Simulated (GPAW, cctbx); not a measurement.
## AlP under hydrostatic strain (PBE): the 111 structure factor

Question: how do the X-ray and electron structure factors of 111 follow the lattice constant, and does the bonding part keep its size?

AlP (F-43m, 8 atoms in the cube) is run at 7 fixed lattice constants; settings at the smallest: PBE, 600 eV, 7×7×7 k-points, Fermi–Dirac width 0.02 eV. All densities: GPAW, PBE, all-electron density rebuilt from PAW, static atoms, no spin–orbit coupling; “free” means superposed spherical PBE atoms. F and V are absolute values.

```
 a (Å)   d (Å)  F free (e)  F crystal (e)  ΔF (e)  V free (V)  V crystal (V)  Δρ at the bond midpoint (e/Å³)
5.2896  3.0540       59.74          60.71   +0.97       5.678          5.398                           +0.17
5.3722  3.1016       60.08          61.01   +0.94       5.495          5.230                           +0.17
5.4439  3.1430       60.37          61.27   +0.90       5.342          5.090                           +0.16
5.5816  3.2225       60.91          61.74   +0.84       5.062          4.835                           +0.15
5.6533  3.2639       61.18          61.99   +0.81       4.924          4.709                           +0.14
5.7304  3.3084       61.47          62.24   +0.77       4.780          4.578                           +0.14
```

**Problem.** Fit |V(111)| of the crystal against a and predict it at a = 5.5100 Å.

Take x = a − 5.5. Least squares by hand for |V| = A + B·x, n = 6: Σx = 0.07100, Σy = 29.8400, Σx² = 0.146992, Σxy = 0.0815. B = (nΣxy − ΣxΣy)/(nΣx² − (Σx)²) = -1.8583, A = (Σy − BΣx)/n = 4.9953. Residuals: +0.012, -0.003, -0.010, -0.009, -0.001, +0.011 V.

At x = 0.0100 the line gives 4.977 V.

A parabola through the same points has an x² coefficient of +0.4655 (r.m.s. residual 0.000, against 0.008 for the line) and gives 4.965 V.

The withheld run gives 4.966 V: the line misses by +0.011 and the parabola by -0.001 V, on a range of 0.820 V across the series. Its full row: a (Å) 5.5100, d (Å) 3.1812, F free (e) 60.63, F crystal (e) 61.50, ΔF (e) +0.87, V free (V) 5.205, V crystal (V) 4.966, Δρ at the bond midpoint (e/Å³) +0.15.

|V| falls by 0.102 V, or 2.1 %, for each per cent of expansion. The bonding part ΔF goes from +0.97 e at the smallest cell to +0.77 e at the largest, so it shrinks as the cell expands. In V it is worth -4.9 to -4.2 %.

Measured cost of this study's runs, whether or not they are used above (AlP), on shared hosts:

| program | run | level | atoms | k-mesh | cutoff | hardware | runs | wall time |
| --- | --- | --- | --- | --- | --- | --- | --- | --- |
| GPAW | SCF and density | PBE | 2 | 7×7×7 | 600 eV | 4 MPI ranks of Arm Neoverse N1 | 7 | 6.9 to 8.6 s each |
| cctbx | structure factors | – | – | – | – | 1 thread of Arm Neoverse N1 | 7 | 0.4 to 0.59 s each |

Each time is that of one step. Some steps read the files of earlier runs, which need not all be listed here.

[Logs are printed without paths, hosts, clocks, repeated set-up lines and the standing remarks that a program may print on its own settings, such as how far it seeks lower states.]
